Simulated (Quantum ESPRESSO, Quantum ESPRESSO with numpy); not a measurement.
# LaSb (invented, zincblende type): deformation potentials from strained cells, part 2 of 2

Aim: how do the band edges of LaSb (invented, zincblende type) move and split under small strains? The cell was relaxed beforehand at this level; its volume lies 26.3 % under that of the starting entry.

Quantum ESPRESSO 7.5; DFT PBE, scalar-relativistic, plane waves, GBRV ultrasoft pseudopotentials.

So far. Step 10 (Ground state of the strained cell: along z, -1 %): The run ends at a pressure of 0.37 GPa.

## 15. Strained cell: shear along [111], -1 %

Contents of bands.in:

```
 &control
  verbosity = 'high'
    calculation='bands',
    prefix='x',
    outdir='./tmp',
    pseudo_dir='./pseudo',
 /
 &system
  nbnd = 19
    ibrav=0,
    nat=2,
    ntyp=2,
    ecutwfc=40.0,
    ecutrho=240.0,
    occupations='fixed',
 /
 &electrons
  diago_full_acc = .true.
  diago_thr_init = 1.0d-9
    conv_thr=1.0d-10,
    mixing_beta=0.7,
    electron_maxstep=100,
 /
 ATOMIC_SPECIES
 La    138.9055  La.upf
 Sb    121.7600  Sb.upf
CELL_PARAMETERS angstrom
    -0.072793497    3.603278085    3.603278085
     3.603278085   -0.072793497    3.603278085
     3.603278085    3.603278085   -0.072793497
ATOMIC_POSITIONS crystal
 La    -0.002386480  -0.002386480  -0.002386480
 Sb     0.252386480   0.252386480   0.252386480
K_POINTS crystal
 15
  -0.250000000  0.500000000  0.250000000 1
   0.500000000 -0.250000000  0.250000000 1
  -0.250000000  0.250000000  0.500000000 1
  -0.133500678 -0.469944227  0.336443549 1
  -0.469944227 -0.133500678  0.336443549 1
  -0.133500678  0.336443549 -0.469944227 1
  -0.469944227  0.336443549 -0.133500678 1
   0.336443549 -0.133500678 -0.469944227 1
   0.336443549 -0.469944227 -0.133500678 1
   0.000000000  0.409285202  0.409285202 1
   0.409285202  0.000000000  0.409285202 1
   0.409285202  0.409285202  0.000000000 1
  -0.250000000  0.500000000  0.250000000 1
   0.500000000 -0.250000000  0.250000000 1
  -0.250000000  0.250000000  0.500000000 1
```

Started as:

```
$ OMP_NUM_THREADS=1 mpirun -n 4 pw.x -nk 4 -in bands.in > bands.out
```

Wall time 5.8 s (4 MPI ranks of Arm Neoverse V1, shared host); peak memory 0.26 GiB.

From the highest filled level of the list; bands 1 to 13 are filled. Levels at the listed points:

| k1 | k2 | k3 | band 11 (eV) | band 12 (eV) | band 13 (eV) | band 14 (eV) | band 15 (eV) | band 16 (eV) |
| --- | --- | --- | --- | --- | --- | --- | --- | --- |
| -0.25 | 0.5 | 0.25 | -1.012 | -0.947 | 0 | 1.306 | 2.153 | 2.25 |
| 0.5 | -0.25 | 0.25 | -1.012 | -0.947 | 0 | 1.306 | 2.153 | 2.25 |
| -0.25 | 0.25 | 0.5 | -1.012 | -0.947 | 0 | 1.306 | 2.153 | 2.25 |
| -0.1335 | -0.4699 | 0.3364 | -1.357 | -0.5365 | -0.0172 | 1.325 | 2.162 | 2.252 |
| -0.4699 | -0.1335 | 0.3364 | -1.357 | -0.5365 | -0.0172 | 1.325 | 2.162 | 2.252 |
| -0.1335 | 0.3364 | -0.4699 | -1.357 | -0.5365 | -0.0172 | 1.325 | 2.162 | 2.252 |
| -0.4699 | 0.3364 | -0.1335 | -1.357 | -0.5365 | -0.0172 | 1.325 | 2.162 | 2.252 |
| 0.3364 | -0.1335 | -0.4699 | -1.357 | -0.5365 | -0.0172 | 1.325 | 2.162 | 2.252 |
| 0.3364 | -0.4699 | -0.1335 | -1.357 | -0.5365 | -0.0172 | 1.325 | 2.162 | 2.252 |
| 0 | 0.4093 | 0.4093 | -1.66 | -0.1555 | -0.1026 | 1.359 | 2.21 | 2.271 |
| 0.4093 | 0 | 0.4093 | -1.66 | -0.1555 | -0.1026 | 1.359 | 2.21 | 2.271 |
| 0.4093 | 0.4093 | 0 | -1.66 | -0.1555 | -0.1026 | 1.359 | 2.21 | 2.271 |
| -0.25 | 0.5 | 0.25 | -1.012 | -0.947 | 0 | 1.306 | 2.153 | 2.25 |
| 0.5 | -0.25 | 0.25 | -1.012 | -0.947 | 0 | 1.306 | 2.153 | 2.25 |
| -0.25 | 0.25 | 0.5 | -1.012 | -0.947 | 0 | 1.306 | 2.153 | 2.25 |

## 16. Deformation potentials

Levels of different cells share no zero. Differences between bands need none; single edges are taken against the potential at the nuclei and a deep semicore band.

This step: DFT PBE, scalar-relativistic, plane waves, GBRV ultrasoft pseudopotentials (Quantum ESPRESSO with numpy post-processing).

Numbers from this step:

```yaml
bulk_modulus: 32.8 GPa
conduction_volume_potential: 3.415 eV, from the deepest semicore band
valence_volume_potential: 2.393 eV, from the deepest semicore band
c11: 33.6 GPa
c12: 32.3 GPa
c44: 3.6 GPa
u_of_the_delta_valleys: -2.347 eV, Herring-Vogt Xi_u of that conduction valley
effective_acoustic_potentials: 3.42 eV, electrons, as the scattering model takes them: the volume part, with a shear part where a uniaxial potential or b and d were obtained; below cubic symmetry the r.m.s. over the strain directions that were run, each counted once
volume_deformation_potential_of_the_gap: 1.023 eV, dE_gap/dlnV
pressure_coefficient_of_the_gap: -31.2 meV/GPa
```

Central differences at +-0.01; hydro per unit volume strain; trig: xy = yz = xz; mean over a degenerate set; potential at the nuclei: smooth potential under a Gaussian of 0.2 Å, mean over atoms; neither reference gives absolute potentials. Deformation, by row:

| strain | band | point | kx (Å⁻¹) | ky (Å⁻¹) | kz (Å⁻¹) | dE/d(strain), from the electrostatic potential at the nuclei (eV) | the same from the deepest semicore band (eV) | lowest branch less the mean (eV) | highest branch less the mean (eV) |
| --- | --- | --- | --- | --- | --- | --- | --- | --- | --- |
| hydro | conduction | W | 0.863 | -0.432 | 0 | 2.439 | 3.415 | - | - |
| hydro | conduction | (0.13,-0.53,-0.34) | 0.863 | -0.282 | 0.052 | 2.394 | 3.37 | - | - |
| hydro | conduction | Γ-X 0.82 | 0.707 | 0 | 0 | 2.338 | 3.314 | - | - |
| hydro | valence | W | 0.863 | -0.432 | 0 | 1.416 | 2.393 | - | - |
| zz | conduction | W | 0.863 | -0.432 | 0 | 2.06 | 3.037 | - | - |
| zz | conduction | W | 0.863 | 0 | -0.432 | 3.187 | 4.165 | - | - |
| zz | conduction | (0.13,-0.53,-0.34) | 0.863 | -0.282 | 0.052 | 2.64 | 3.617 | - | - |
| zz | conduction | (0.13,-0.53,-0.34) | 0.863 | 0.052 | -0.282 | 3.107 | 4.085 | - | - |
| zz | conduction | (0.13,-0.53,-0.34) | -0.282 | 0.052 | 0.863 | 1.425 | 2.402 | - | - |
| zz | conduction | Γ-X 0.82 | 0.707 | 0 | 0 | 3.118 | 4.096 | - | - |
| zz | conduction | Γ-X 0.82 | 0 | 0 | 0.707 | 0.771 | 1.748 | - | - |
| zz | valence | W | 0.863 | -0.432 | 0 | 2.143 | 3.12 | - | - |
| zz | valence | W | 0.863 | 0 | -0.432 | -0.029 | 0.949 | - | - |
| trig | conduction | W | 0.863 | -0.432 | 0 | -0.006 | -0.009 | - | - |
| trig | conduction | (0.13,-0.53,-0.34) | 0.863 | -0.282 | 0.052 | 0.12 | 0.118 | - | - |
| trig | conduction | Γ-X 0.82 | 0.707 | 0 | 0 | -0.033 | -0.036 | - | - |
| trig | valence | W | 0.863 | -0.432 | 0 | -0.01 | -0.013 | - | - |

One per cent more volume, by uniform scaling, moves the gap of 1.31 eV by +10 meV.

## 17. Results

```json
{"bulk modulus": "32.8 GPa", "conduction volume potential": "3.415 eV, from the deepest semicore band", "valence volume potential": "2.393 eV, from the deepest semicore band", "C11": "33.6 GPa", "C12": "32.3 GPa", "C44": "3.6 GPa", "Ξu of the Δ valleys": "-2.347 eV, Herring-Vogt Xi_u of that conduction valley", "effective acoustic potentials": "3.42 eV, electrons, as the scattering model takes them: the volume part, with a shear part where a uniaxial potential or b and d were obtained; below cubic symmetry the r.m.s. over the strain directions that were run, each counted once", "volume deformation potential of the gap": "1.023 eV, dE_gap/dlnV", "pressure coefficient of the gap": "-31.2 meV/GPa"}
```

What this shows: The gap changes by 1.02 eV per unit of uniform volume strain, and by -31 meV per GPa of hydrostatic pressure. Uniform shrinking of the cell narrows the gap. Strain of the matching symmetry splits the higher Γ–X valleys, which are nearly empty at low doping. Differences between bands need no reference. Shifts of a single edge depend on the reference, and neither one used here is absolute. Spin–orbit coupling is left out, which can shift and split bands of the heavier elements. The structure was built on a prototype and is not known to exist; its stability against other structures was not tested.

[Launcher and loader lines and one remark on files are left out of these logs.]

[Logs are printed without paths, hosts, clocks, repeated set-up lines and the standing remarks that a program may print on its own settings, such as how far it seeks lower states.]

[Hosts, paths, dates, database ids (printed as entryN), source tags and the programs' standing remarks are cut or masked in the printed files.]
